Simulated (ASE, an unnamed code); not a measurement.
# (112) antiphase boundary in ZnCu (432 atoms): cost and accuracy of settings

Aim: see how far forces, energy and pressure of (112) antiphase boundary in ZnCu (432 atoms) move when the settings change, and what each change costs. A setting counts as converged where the r.m.s. difference of forces stays under 1 % of the r.m.s. force.

Main program and level: unnamed code; Kohn-Sham DFT, PBE, PAW (set soft_2), plane waves.

Report form: the programs' logs are mostly left out.

### 1. The structure

The cell holds 432 atoms: 216 Cu and 216 Zn. Cell: a = 12.516 Å, b = 15.329 Å, c = 28.904 Å, α = 90.0°, β = 90.0°, γ = 90.0°. It derives from ZnCu (CsCl-type). CsCl-type ZnCu (a = 2.95 Å); two domains of 2 periods along [112], Cu and Zn exchanged in the upper one; 3 x 3 in-plane cells; not relaxed, displaced by a Gaussian of 0.02 Å. Regions: domain 1, 216 atoms (108 Cu and 108 Zn); domain 2, 216 atoms (108 Zn and 108 Cu).

What the set-up can't give: The host structure and its lattice constant were typed by rule, without a check against the phase diagram.

### 2. Plane-wave single point

This run is the reference for what follows, at a cutoff of 420 eV.

File input.yaml:

```yaml
crystal:
  lattice:
    - [12.51579, 0.0, 0.0]
    - [0.0, 15.32865, 0.0]
    - [0.0, 0.0, 28.90398]
  atoms:
    - { symbol: Cu, position: [0.99866, 0.00047, 0.99967] }
    - { symbol: Zn, position: [0.99971, 0.05553, 0.08361] }
    - { symbol: Cu, position: [0.33355, 0.00081, 0.99978] }
    - { symbol: Zn, position: [0.33132, 0.05694, 0.08265] }
    - { symbol: Cu, position: [0.16666, 0.11244, 0.04158] }
    - { symbol: Zn, position: [0.16648, 0.16524, 0.12553] }
    - { symbol: Cu, position: [0.16874, 0.00047, 0.12557] }
    - { symbol: Zn, position: [0.16773, 0.05511, 0.20892] }
    - { symbol: Cu, position: [0.00118, 0.33286, 0.99886] }
    - { symbol: Zn, position: [0.99922, 0.38997, 0.08212] }
    - { symbol: Cu, position: [0.00054, 0.22252, 0.08253] }
    - { symbol: Zn, position: [0.99822, 0.27739, 0.16635] }
    - { symbol: Cu, position: [0.0009, 0.11061, 0.16715] }
    - { symbol: Zn, position: [0.99836, 0.16874, 0.24961] }
    - { symbol: Cu, position: [0.9975, 0.99895, 0.24974] }
    - { symbol: Zn, position: [0.99978, 0.0567, 0.33279] }
    - { symbol: Cu, position: [0.66508, 0.99957, 0.00064] }
    - { symbol: Zn, position: [0.67012, 0.05423, 0.08321] }
    - { symbol: Cu, position: [0.49983, 0.10903, 0.04131] }
    - { symbol: Zn, position: [0.49925, 0.16564, 0.12472] }
    - { symbol: Cu, position: [0.49874, 0.00043, 0.12542] }
    - { symbol: Zn, position: [0.4984, 0.05433, 0.20931] }
    - { symbol: Cu, position: [0.33417, 0.33201, 0.99991] }
    - { symbol: Zn, position: [0.33502, 0.38939, 0.08349] }
    - { symbol: Cu, position: [0.33278, 0.22168, 0.08194] }
    - { symbol: Zn, position: [0.33243, 0.27708, 0.16713] }
    - { symbol: Cu, position: [0.33669, 0.11308, 0.167] }
    - { symbol: Zn, position: [0.33269, 0.16555, 0.25169] }
    - { symbol: Cu, position: [0.3308, 0.99895, 0.2502] }
    - { symbol: Zn, position: [0.33372, 0.05529, 0.33238] }
    - { symbol: Cu, position: [0.17064, 0.44258, 0.04104] }
    - { symbol: Zn, position: [0.16442, 0.49789, 0.12564] }
    [... 394 atom lines left out ...]
    - { symbol: Zn, position: [0.6681, 0.77571, 0.91654] }
    - { symbol: Cu, position: [0.6672, 0.8318, 0.5008] }
    - { symbol: Zn, position: [0.49992, 0.88887, 0.95767] }
    - { symbol: Cu, position: [0.50157, 0.94362, 0.54302] }
    - { symbol: Zn, position: [0.83258, 0.88993, 0.95808] }
    - { symbol: Cu, position: [0.8323, 0.94239, 0.54132] }
kpoints:
  mp_grid: { grid: [2, 1, 1] }
hamiltonian:
  xc: pbe
scf:
  occupations: { method: methfessel_paxton, width: 0.15 }
output:
  forces: true
  stress: true
  populations: intrinsic
  dos:
    method: { smearing: { sigma: 0.1 } }
    de: 0.1
    projected: { site_lists: { Cu: [Cu], Zn: [Zn] } }
  eigenvalues: true
  write_density: true
  write_potential: true
  volumetric_format: npy
  elf: true
```

The run is started by

```console
$ dft run input.yaml --threads 32 --pin off --max-ram 143360MiB --backend cuda --events-out ev --progress --plain --runs-dir out
```

Elapsed: 31 s, on 1 × NVIDIA GB200 with 32 threads of Arm Neoverse V2, shared host; peak memory 15 GiB; 1.8 min of CPU time.

That memory is the host's; the program planned up to 165 GiB on the GPU. Forces of this run were stored rounded, and per-atom blocks of the log weren't kept.

Read from the output:

| Property | Result |
| --- | --- |
| free energy | -2147987.8808 eV |
| free energy per atom | -4972.1942 eV/atom |
| SCF cycles | 10 |
| pressure | 1.679 GPa |
| r.m.s. force component | 0.1496 eV/Å |
| longest force | 0.7615 eV/Å |
| Fermi energy | 14.48 eV |
| levels partly filled by over 2 per cent | 27 |
| spilling of the projection | 0.000718 |

The r.m.s. force component of 0.15 eV/Å and the pressure of 1.7 GPa set the scale for the differences below.

### 3. Functional revPBE

This functional strengthens the gradient correction of exchange, which tends to weaken binding against PBE.

This step: Kohn-Sham DFT, revPBE, PAW (set soft_2), plane waves (unnamed code).

input.yaml, the sections that differ from step 2:

```yaml
hamiltonian:
  xc: revpbe
output:
  forces: true
  stress: true
  populations: intrinsic
  dos:
    method: { smearing: { sigma: 0.08 } }
    de: 0.1
    projected: { site_lists: { Cu: [Cu], Zn: [Zn] } }
  eigenvalues: true
# crystal, kpoints, scf: as in step 2
```

It took 29 s on 1 × NVIDIA GB200 with 32 threads; peak memory 15 GiB.

That memory is the host's; the program planned up to 165 GiB on the GPU.

Forces differ from the reference by 6.1 meV/Å r.m.s., 4.1 % of their size; the pressure by +3.1 GPa.

### 4. Support functions low

With localised support functions most steps grow linearly with size, though the diagonalisation grows faster unless the density matrix is cut; this run measures error and cost at this size. The level low gives here a grid of 60×72×144 points and a radius of 3.63 Å.

This step: Kohn-Sham DFT, PBE, PAW (set soft_2), localised support functions (low) (unnamed code).

input.yaml, the sections that differ from step 3:

```yaml
hamiltonian:
  xc: pbe
scf:
  occupations: { method: methfessel_paxton, width: 0.15 }
  eigensolver: { kind: { support_functions: { accuracy: low } } }
  mixing: { beta: 0.2 }
  max_iter: 150
output:
  forces: true
  stress: true
  eigenvalues: true
# crystal, kpoints: as in step 3
```

Wall time 41 s (1 × NVIDIA GB200 with 32 threads); peak memory 2.1 GiB; 63 s of CPU time.

That memory is the host's; the program planned up to 24.7 GiB on the GPU.

The program notes that the band table was not solved further than the SCF left it and it switched symmetry off.

Keys that differ from the reference: support_functions.accuracy = "low", scf.max_iter = 150 and scf.mixing.beta = 0.2.

Forces differ from the reference by 0.80 meV/Å r.m.s., 0.54 % of their size, within a tolerance of 1 %; the energy by -3.1 meV/atom.

### 5. Γ point alone

Γ alone is the cheapest sampling; it is sound only if the cell is large enough.

This step: Kohn-Sham DFT, PBE, PAW (set soft_2), plane waves (unnamed code).

input.yaml, the sections that differ from step 4:

```yaml
kpoints:
  mp_grid: { grid: [1, 1, 1] }
scf:
  occupations: { method: methfessel_paxton, width: 0.15 }
output:
  forces: true
  stress: true
  populations: true
  dos:
    method: { smearing: { sigma: 0.15 } }
    de: 0.1
    projected: { site_lists: { Cu: [Cu], Zn: [Zn] } }
  eigenvalues: true
# crystal, hamiltonian: as in step 4
```

Wall time 14 s (1 × NVIDIA GB200 with 32 threads); peak memory 4.8 GiB.

That memory is the host's; the program planned up to 44.9 GiB on the GPU.

Forces differ from the reference by 13 meV/Å r.m.s., 8.5 % of their size, far over a tolerance of 1 %; the energy by -6.3 meV/atom and the pressure by +0.093 GPa. The setting is coarser than the default on purpose.

### 6. Cost against change

Each row is set against the plane-wave reference (Kohn-Sham DFT, PBE, PAW (set soft_2), plane waves; r.m.s. force component 0.150 eV/Å). Energies are set beside the reference only for runs with its functional, potentials and electron count. Times are for 1 × NVIDIA GB200 with 32 threads of Arm Neoverse V2, shared host. The reference's time includes the DOS, ELF and grids, which some other runs skip.

| run | Δ force, r.m.s. (meV/Å) | share of r.m.s. force (%) | Δ energy (meV/atom) | Δ pressure (GPa) | cycles | time | host memory (GiB) | planned on the GPU (GiB) |
| --- | --- | --- | --- | --- | --- | --- | --- | --- |
| reference | - | - | - | - | 10 | 31 s | 15 | 165 |
| functional revPBE | 6.10 | 4.07 | - | 3.08 | 11 | 29 s | 15 | 165 |
| support functions low | 0.802 | 0.536 | -3.11 | -0.0057 | 22 | 41 s | 2.1 | 25 |
| Γ point alone | 12.7 | 8.51 | -6.26 | 0.0934 | 10 | 14 s | 4.8 | 45 |

### 7. What the reference run shows

With the settings judged, the reference run is read for its physics.

Length of the force by element:

| element | coordination | atoms | mean length of the force (eV/Å) | spread | least | most |
| --- | --- | --- | --- | --- | --- | --- |
| Cu | all | 216 | 0.197 | 0.0834 | 0.0279 | 0.405 |
| Zn | all | 216 | 0.268 | 0.130 | 0.0461 | 0.761 |

By region:

| region | atoms | mean length of the force (eV/Å) |
| --- | --- | --- |
| domain 1 | 216 | 0.236 |
| domain 2 | 216 | 0.229 |

States in the cell by windows of 1 eV, zero at the Fermi level; some projections on atomic orbitals stand beside the total:

| from (eV) | to (eV) | total | Zn d | Cu d | Zn s | Cu s |
| --- | --- | --- | --- | --- | --- | --- |
| -10 | -9 | 36.8 | 0.7 | 0.2 | 17.3 | 18.4 |
| -9 | -8 | 233.1 | 152.2 | 4.9 | 38.6 | 36.7 |
| -8 | -7 | 1953.2 | 1843.9 | 41.7 | 31.9 | 28.7 |
| -7 | -6 | 141.6 | 76.0 | 8.3 | 29.1 | 26.8 |
| -6 | -5 | 141.7 | 18.9 | 42.3 | 46.3 | 29.4 |
| -5 | -4 | 266.9 | 15.5 | 181.5 | 33.1 | 25.6 |
| -4 | -3 | 1227.7 | 27.7 | 1140.2 | 13.2 | 20.9 |
| -3 | -2 | 665.9 | 11.2 | 608.0 | 14.7 | 16.6 |
| -2 | -1 | 194.0 | 3.6 | 75.1 | 27.6 | 41.2 |
| -1 | 0 | 106.3 | 1.6 | 20.8 | 16.8 | 20.3 |
| 0 | 1 | 96.4 | 1.1 | 9.8 | 17.0 | 17.1 |
| 1 | 2 | 72.0 | 0.8 | 5.2 | 16.1 | 12.0 |
| 2 | 3 | 147.3 | 1.6 | 8.5 | 40.4 | 33.9 |
| 3 | 4 | 143.8 | 1.0 | 4.4 | 28.1 | 28.3 |
| 4 | 5 | 168.0 | 0.9 | 3.3 | 18.5 | 23.2 |

Between -26 and -10 eV lie 7 more states.

The stored curve holds about 4975 of the 6696 electrons; the rest, give or take the few that broadening carries across the Fermi level, lie in deeper levels below its range.

Not all projections were asked for or kept, so they needn't add up to the total.

The levels nearest the highest filled one (over half full), pooled over k-points and spins:

| level less the highest filled one (eV) | occupation |
| --- | --- |
| -0.0189 | 1.61 |
| -0.0169 | 1.59 |
| -0.013 | 1.55 |
| -0.006 | 1.49 |
| -0.0055 | 1.48 |
| 0 | 1.43 |
| 0.0985 | 0.388 |
| 0.107 | 0.316 |
| 0.110 | 0.295 |
| 0.122 | 0.205 |
| 0.124 | 0.194 |
| 0.127 | 0.175 |

Planar average of the electrostatic potential energy along the normal, with the Fermi level as zero, after a running mean with a triangular window 4 Å wide at its base:

| height (Å) | potential energy (eV) |
| --- | --- |
| 0.0 | -8.13 |
| 0.9 | -8.12 |
| 1.6 | -8.11 |
| 2.5 | -8.11 |
| 3.3 | -8.11 |
| 4.0 | -8.12 |
| 4.9 | -8.16 |
| 5.8 | -8.16 |
| 6.5 | -8.16 |
| 7.4 | -8.16 |
| 8.2 | -8.16 |
| 9.1 | -8.18 |
| 9.8 | -8.18 |
| 10.7 | -8.15 |
| 11.6 | -8.10 |
| 12.3 | -8.10 |
| 13.2 | -8.12 |
| 14.0 | -8.13 |
| 14.7 | -8.15 |
| 15.6 | -8.16 |
| 16.5 | -8.13 |
| 17.2 | -8.10 |
| 18.1 | -8.11 |
| 18.9 | -8.14 |
| 19.7 | -8.18 |
| 20.5 | -8.19 |
| 21.4 | -8.16 |
| 22.3 | -8.11 |
| 23.0 | -8.12 |
| 23.8 | -8.14 |
| 24.7 | -8.17 |
| 25.4 | -8.18 |
| 26.3 | -8.16 |
| 27.2 | -8.13 |
| 27.9 | -8.13 |
| 28.8 | -8.13 |

### 8. Distances and neighbours

These statistics describe the geometry on which the runs were made.

Density 8.34 g/cm³, 12.84 Å³ an atom.

Pair distribution functions g(r), in bins of 0.1 Å:

| r (Å) | total | Cu-Cu | Cu-Zn | Zn-Zn |
| --- | --- | --- | --- | --- |
| 2.35 | 0.00 | 0.00 | 0.00 | 0.00 |
| 2.45 | 0.37 | 0.00 | 0.71 | 0.06 |
| 2.55 | 11.50 | 1.95 | 21.10 | 1.91 |
| 2.65 | 0.65 | 0.14 | 1.18 | 0.11 |
| 2.75 | 0.00 | 0.00 | 0.00 | 0.00 |
| 2.85 | 0.25 | 0.48 | 0.05 | 0.43 |
| 2.95 | 6.58 | 11.70 | 1.42 | 11.80 |
| 3.05 | 0.21 | 0.37 | 0.09 | 0.29 |
| 3.15 | 0.00 | 0.00 | 0.00 | 0.00 |
| 3.25 | 0.00 | 0.00 | 0.00 | 0.00 |
| 3.35 | 0.00 | 0.00 | 0.00 | 0.00 |
| 3.45 | 0.00 | 0.00 | 0.00 | 0.00 |
| 3.55 | 0.00 | 0.00 | 0.00 | 0.00 |
| 3.65 | 0.00 | 0.00 | 0.00 | 0.00 |
| 3.75 | 0.00 | 0.00 | 0.00 | 0.00 |
| 3.85 | 0.00 | 0.00 | 0.00 | 0.00 |
| 3.95 | 0.00 | 0.00 | 0.00 | 0.00 |
| 4.05 | 0.04 | 0.08 | 0.01 | 0.07 |
| 4.15 | 5.81 | 9.98 | 1.57 | 10.10 |
| 4.25 | 1.19 | 2.08 | 0.38 | 1.92 |
| 4.35 | 0.00 | 0.00 | 0.00 | 0.00 |
| 4.45 | 0.00 | 0.00 | 0.00 | 0.00 |
| 4.55 | 0.00 | 0.00 | 0.00 | 0.00 |
| 4.65 | 0.00 | 0.00 | 0.00 | 0.00 |
| 4.75 | 0.00 | 0.00 | 0.00 | 0.00 |
| 4.85 | 6.26 | 2.02 | 10.50 | 2.10 |
| 4.95 | 3.99 | 1.39 | 6.61 | 1.32 |
| 5.05 | 1.16 | 1.98 | 0.35 | 1.94 |
| 5.15 | 1.97 | 3.24 | 0.69 | 3.27 |
| 5.25 | 0.00 | 0.00 | 0.00 | 0.01 |
| 5.35 | 0.00 | 0.00 | 0.00 | 0.00 |
| 5.45 | 0.00 | 0.00 | 0.00 | 0.00 |
| 5.55 | 0.00 | 0.00 | 0.00 | 0.00 |
| 5.65 | 0.00 | 0.00 | 0.00 | 0.00 |
| 5.75 | 0.00 | 0.00 | 0.00 | 0.00 |
| 5.85 | 0.90 | 1.39 | 0.41 | 1.40 |
| 5.95 | 0.85 | 1.35 | 0.37 | 1.33 |
| 6.05 | 0.00 | 0.00 | 0.00 | 0.01 |
| 6.15 | 0.00 | 0.00 | 0.00 | 0.00 |
| 6.25 | 0.00 | 0.00 | 0.00 | 0.00 |
| 6.35 | 0.95 | 0.38 | 1.52 | 0.39 |
| 6.45 | 4.95 | 2.23 | 7.67 | 2.23 |
| 6.55 | 3.14 | 4.82 | 1.40 | 4.92 |
| 6.65 | 2.53 | 3.97 | 1.14 | 3.86 |

Neighbours by pair of elements; one cutoff, the widest of the pairs' first minima of g(r), serves all pairs of this metal (cutoffs were set anew for this text, so counts can differ from the run's own analysis):

| pair A-B | cutoff (Å) | bonds | mean length (Å) | spread (Å) | shortest (Å) | B about A | A about B |
| --- | --- | --- | --- | --- | --- | --- | --- |
| Cu-Cu | 3.38 | 648 | 2.91 | 0.126 | 2.50 | 6 | 6 |
| Cu-Zn | 3.38 | 1728 | 2.59 | 0.113 | 2.45 | 8 | 8 |
| Zn-Zn | 3.38 | 648 | 2.91 | 0.127 | 2.47 | 6 | 6 |

How many atoms have how many bonded neighbours:

| element | mean | 14 |
| --- | --- | --- |
| Cu | 14 | 216 |
| Zn | 14 | 216 |

For some of the pairs, g(r) has its first main peak near 2.95 Å (Cu-Cu), 2.55 Å (Cu-Zn) and 2.95 Å (Zn-Zn). With the cutoffs above, all Cu atoms have 14 and all Zn atoms have 14 bonded neighbours.

A closer look about Zn192, which bears the longest force: 15 atoms, nearest first, numbered in the order of the input, with positions taken from that point.

| atom | x | y | z | distance (Å) | bonds | Fx | Fy | Fz (eV/Å) |
| --- | --- | --- | --- | --- | --- | --- | --- | --- |
| Zn192 | 0.00 | 0.00 | 0.00 | 0.00 | 14 | -0.166 | 0.001 | -0.743 |
| Zn347 | 0.00 | 0.87 | 2.32 | 2.47 | 14 | -0.229 | 0.214 | 0.506 |
| Zn335 | 2.05 | -0.85 | 1.17 | 2.50 | 14 | 0.304 | -0.327 | 0.231 |
| Cu213 | 0.01 | 2.52 | -0.07 | 2.53 | 14 | -0.111 | 0.088 | 0.322 |
| Cu193 | -0.03 | -2.56 | -0.04 | 2.56 | 14 | 0.078 | -0.085 | 0.006 |
| Zn291 | -2.11 | -0.87 | 1.16 | 2.56 | 14 | 0.015 | -0.042 | 0.142 |
| Cu197 | -2.08 | 0.85 | -1.25 | 2.57 | 14 | -0.041 | 0.076 | 0.088 |
| Cu211 | 2.08 | 0.84 | -1.24 | 2.57 | 14 | -0.001 | 0.117 | 0.039 |
| Cu191 | 0.00 | -0.87 | -2.48 | 2.63 | 14 | -0.224 | 0.067 | 0.151 |
| Cu410 | 0.01 | -1.66 | 2.36 | 2.89 | 14 | -0.103 | -0.302 | 0.020 |
| Cu428 | 2.08 | 1.68 | 1.18 | 2.92 | 14 | -0.005 | 0.276 | -0.257 |
| Cu414 | -2.13 | 1.68 | 1.17 | 2.96 | 14 | 0.104 | 0.138 | -0.150 |
| Zn184 | 2.06 | -1.70 | -1.26 | 2.96 | 14 | 0.002 | -0.252 | -0.047 |
| Zn190 | 0.02 | 1.70 | -2.46 | 2.99 | 14 | -0.102 | -0.080 | -0.012 |
| Zn150 | -2.11 | -1.72 | -1.25 | 3.00 | 14 | 0.192 | -0.074 | -0.199 |

The column of bonds counts only the pairs Cu-Cu within 3.38 Å, Cu-Zn within 3.38 Å, Zn-Zn within 3.38 Å; other neighbours, such as metal atoms beside each other in a compound, aren't counted, and periodic images can show an atom twice.

### 9. Outcome

```yaml
free_energy_per_atom: -4972.1942 eV/atom
density: 8.339 g/cm³
pressure: 1.679 GPa
r_m_s_force_component: 0.1496 eV/Å
wall_time_of_the_4_dft_runs: 1.9 min
```

**Reading.** No finished run tests a higher cutoff or a denser k-mesh on its own, so convergence there is open, and in a cell without a clear gap sampling can be the largest error. Of the numerical variants, support functions low (0.54 %) stays within 1 % of the reference; Γ point alone (8.5 %) lies over 1 %. The change to functional revPBE moves the forces by 6.1 meV/Å r.m.s. (4.1 %). At 432 atoms the run with support functions low takes roughly 1.3 times the time of plane waves (whose run also made extra analyses, so the like-for-like ratio is larger), in 22 SCF cycles against 10. Differences between support functions and plane waves include what basis error the plane-wave run still has.

27 levels are partly filled, by over 2 % (on the run's k-points), as in a metal. With the cutoffs above, all Cu atoms have 14 and all Zn atoms have 14 bonded neighbours.

What to keep in mind: The geometry was built by rule, was displaced at random and isn't relaxed at this level: its force components are 0.15 eV/Å r.m.s. The pressure of 1.7 GPa belongs to a cell and atoms that aren't relaxed at this level.

[Logs are printed without paths, hosts, clocks, repeated set-up lines and the standing remarks that a program may print on its own settings, such as how far it seeks lower states.]

[Hosts, paths, dates, database ids (printed as entryN), source tags and the programs' standing remarks are cut or masked in the printed files.]
